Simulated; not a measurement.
# Quasiparticle gap of ZrSe2 (1T monolayer), part 2 of 2

How far does one-shot GW move the PBEsol gap of ZrSe2 (1T monolayer)?

PBEsol, then G0W0 on it, plane waves, PAW. Known limits of the many-body steps: not at the basis limit; coarse mesh for a sheet; no spin-orbit coupling.

So far. Step 2 (Bands along the symmetry lines): The gap is indirect, with the least direct gap 0.79 eV higher. Step 3 (G0W0 on the 6×6×1 mesh): The gap on the mesh goes from 0.24 eV to 1.00 eV, a correction of +0.77 eV. Between the two edge states, bare exchange in place of the xc potential would open the gap by 6.13 eV, and correlation takes back 5.37 eV.

### Step 3. G0W0 on the 6×6×1 mesh (continued)

Level of this step: G0W0 on PBEsol, plane waves, PAW; PAW set soft_1.

Limits: finite bands, cutoff and mesh; coarse mesh for a sheet; no spin-orbit coupling. v1 is the top filled band, c1 the lowest empty one. Levels before and after the correction, in eV, zero at the valence-band top of each column:

```
           conduction bottom  valence top
Kohn-Sham               0.24         0.00
     G0W0               1.00         0.00
```

```
                   level  occupation  energy (eV)
Kohn-Sham        Γ v2-v1           2        0.000
Kohn-Sham        Γ c1-c2           0        1.022
Kohn-Sham  (0 -0.5 0) v2           2       -1.672
Kohn-Sham  (0 -0.5 0) v1           2       -1.099
Kohn-Sham  (0 -0.5 0) c1           0        0.236
Kohn-Sham  (0 -0.5 0) c2           0        2.682
     G0W0        Γ v2-v1           2        0.000
     G0W0        Γ c1-c2           0        1.905
     G0W0  (0 -0.5 0) v2           2       -1.795
     G0W0  (0 -0.5 0) v1           2       -1.183
     G0W0  (0 -0.5 0) c1           0        1.005
     G0W0  (0 -0.5 0) c2           0        3.641
```

How the two edges are built up, in eV (the quasiparticle level is the starting level plus Σx plus Σc less Vxc):

```
 run               edge  start      Σx     Σc     Vxc     Z     QP
G0W0        valence top  -5.46  -17.49   1.36  -15.87  0.69  -5.72
G0W0  conduction bottom  -5.22  -10.25  -4.00  -14.76  0.68  -4.71
```

### Step 4. Spin-orbit coupling

Spin-orbit coupling can split or shift the edges; a non-collinear run measures by how much.

This step: DFT, PBEsol with spin-orbit coupling, plane waves, PAW; PAW set soft_1.

input.yaml reads:

```yaml
crystal:
  lattice:
    - [3.7111983336, 0.0, 0.0]
    - [-1.8555991668, 3.2139920354, 0.0]
    - [0.0, 0.0, 29.5]
  atoms:
    - { symbol: Zr, position: [0.0, 0.0, 0.5] }
    - { symbol: Se, position: [0.3333333333, 0.6666666667, 0.55371567] }
    - { symbol: Se, position: [0.6666666667, 0.3333333333, 0.44628433] }
  periodic: [true, true, false]
kpoints:
  mp_grid: { grid: [6, 6, 1] }
  band_path:
    path: [[0.0, 0.0, 0.0], [0.5, 0.0, 0.0], [0.3333333333, 0.3333333333, 0.0]]
    npoints: 1
hamiltonian:
  xc: pbesol
  pseudopotentials: { kind: paw_fr, paw: { folder: soft_1 }, xc_functional: pbe }
scf:
  occupations: { method: fermi_dirac, width: 0.02 }
  n_extra_bands: 10
magnetization:
  noncollinear: true
  spin_orbit: true
output:
  eigenvalues: true
```

On the command line:

```bash
$ dft run input.yaml --threads 8 --pin off --max-ram 17510MiB --backend cpu --events-out ev --progress --plain --runs-dir out
```

Numbers of over 12 decimals in the logs are rounded to 6 here.

What it wrote:

```text
[...]
non-collinear run that drives no moment, with spin-orbit: no starting moment large enough to seed its density (crystal.atoms[].spin), no starting occupations that ask for one, no magnetisation constraint and no magnetic field, so the semilocal B_xc is pinned to zero
Crystal: 3 atoms, lattice volume = 351.869 Å³
Basis set: ecut = 420 eV, 6867 PW (Γ)
Bands: 54, of which v1, the nominal top of the filled ones, is band 44 counted from 1 (43 counted from 0)
Symmetry: 12 space group operations + 12 with time reversal
[...]
k-points: 7 of 36
Projection manifold: j_resolved (fully-relativistic pseudo-atomic orbitals)
[...]
SCF iter   1: F=—  HF=-14982.699731 eV  |F-HF|=—  |Δ(HF+E_count)|=         —  Δρ=1.72e-2  dr2=1.60e0  dr2_m=0.00e0 (ungated)  ethr=3.10e-3  |M|=0.00e0 ∫|m|=0.00e0 μB  |m|>n=0.0e0 m-floor=0.0e0 τ_xc=0.0e0  β_m=0.30  ⟨swp⟩=14.4  Hψ=1242  notcnv=0
[...]
spin=Noncollinear: Resta preconditioning applied to the charge; magnetization (m_x, m_y, m_z) channels mix plain (no charge-response kernel on spin).
SCF iter   2: F=—  HF=-14982.310111 eV  |F-HF|=—  |Δ(HF+E_count)|=   3.90e-1  Δρ=1.00e-2  dr2=4.77e-1  dr2_m=0.00e0 (ungated)  ethr=3.10e-3  |M|=0.00e0 ∫|m|=0.00e0 μB  |m|>n=0.0e0 m-floor=0.0e0 τ_xc=0.0e0  β_m=0.46  ⟨swp⟩=3.4  Hψ=342  notcnv=0  defer=28
[...]
SCF iter   9: F=-14982.177622 eV  HF=-14982.177622 eV  |F-HF|=6.68e-8  |Δ(HF+E_count)|=   3.83e-7  Δρ=4.25e-6  dr2=8.67e-8  dr2_m=0.00e0 (ungated)  ethr=2.27e-10  |M|=0.00e0 ∫|m|=0.00e0 μB  |m|>n=0.0e0 m-floor=0.0e0 τ_xc=0.0e0  ⟨swp⟩=16.6  Hψ=1068  notcnv=0
SCF 1 converged in 9 iterations: F = -14982.177622 eV  dr2 = 8.67e-8
[...]
SCF converged after 9 iterations
Magnetization: |M| = 0.0000 μB,  M = (+0.0000, +0.0000, +0.0000) μB
Absolute magnetization: 0.0000 μB (∫|m|)
  site 0: m = (+0.0000, +0.0000, +0.0000) μB, |m| = 0.0000 μB  (R = 1.10 Å)
  site 1: m = (+0.0000, +0.0000, +0.0000) μB, |m| = 0.0000 μB  (R = 1.10 Å)
  site 2: m = (+0.0000, +0.0000, +0.0000) μB, |m| = 0.0000 μB  (R = 1.10 Å)
Free energy (F): -14982.177622 eV
[...]
Internal energy: -14982.176297 eV  (E = F + TS)
E sigma→0 (E₀):  -14982.176960 eV
Entropy (-TS):   -0.001325 eV (-0.442 meV/atom)
Fermi energy:    -5.267482 eV
[...]
--- Band table (eV; the first three rows and the last of 7) ---
  k-point 0: bands = [... 40 lower, -5.5947, -5.5947, -5.2965, -5.2965, -4.4334, -4.4334, -4.4237, -4.4237, ... 6 higher]
  k-point 1: bands = [... 40 lower, -6.3854, -6.3854, -6.1278, -6.1278, -4.5096, -4.5096, -3.6157, -3.6157, ... 6 higher]
  k-point 2: bands = [... 40 lower, -6.8535, -6.8535, -6.5334, -6.5334, -5.0151, -5.0151, -2.9910, -2.9910, ... 6 higher]
  k-point 6: bands = [... 40 lower, -7.7683, -7.7683, -7.6077, -7.6077, -3.5808, -3.5808, -3.1093, -3.1093, ... 6 higher]
```

Run time: 7.5 s. Hardware: 8 threads of Arm Neoverse V1, shared host; peak memory 1.7 GiB.

Numbers from this step:

* gap: 0.08300 eV
* valence top at: Γ
* conduction bottom at: M
* least direct gap: 0.8632 eV
* cell height: 29.5 Å
* thickness between outer atoms: 3.169 Å
* ionisation potential (top face): 5.297 eV
* electron affinity (top face): 5.214 eV

The gap stands −0.15 eV against PBEsol.

With spin-orbit coupling the PBEsol gap goes from 0.236 eV to 0.083 eV, a change of −0.153 eV, read at the same corners and edge points and on the mesh. Added to the G0W0 gap, 1.005 eV, it gives 0.852 eV.

### Step 5. Outcome

| Property | Result |
| --- | --- |
| PBEsol gap | 0.24 eV, indirect |
| G0W0 gap on the mesh | 1.00 eV, from k = Γ to k = (0.000, -0.500, 0.000) |
| with the spin-orbit change | 0.85 eV |
| GW settings | 6×6×1 mesh, 518 empty bands, screening to 75 eV, PAW set soft_1 files |
| known limits | not at the basis limit; coarse mesh for a sheet |

What this shows: The correction moves the gap on the mesh from 0.24 eV to 1.00 eV (+0.77 eV): the valence edge shifts by −0.26 eV and the conduction edge by +0.51 eV on the run's own scale; in a sheet such absolute shifts are far from their band limit. Z is 0.69 and 0.68 at the edges. The GW step took 2.5 min, about 72 times the 2.1 s of the PBEsol step. The run is at finite bands, cutoff and mesh; with a second rung (231 bands and 41 eV gave 0.91 eV, 540 bands and 75 eV 1.00 eV), a line in one over the bands estimates the limit at 1.08 eV on this mesh. The mesh in the plane is coarse for a sheet; gap and any exciton binding can still move on denser ones.

[Paths, hosts, dates, memory and timing lines, banners, echoed tables and standing remarks are left out of the program output.]

[Logs are printed without paths, hosts, clocks, repeated set-up lines and the standing remarks that a program may print on its own settings, such as how far it seeks lower states.]

[Runs of the session that timed out or met a known fault of the program may be left out.]

[Cells called generated may have been cut or substituted from an entry of the Crystallography Open Database or the Materials Project.]

[Hosts, paths, dates, database ids (printed as entryN), source tags and the programs' standing remarks are cut or masked in the printed files.]
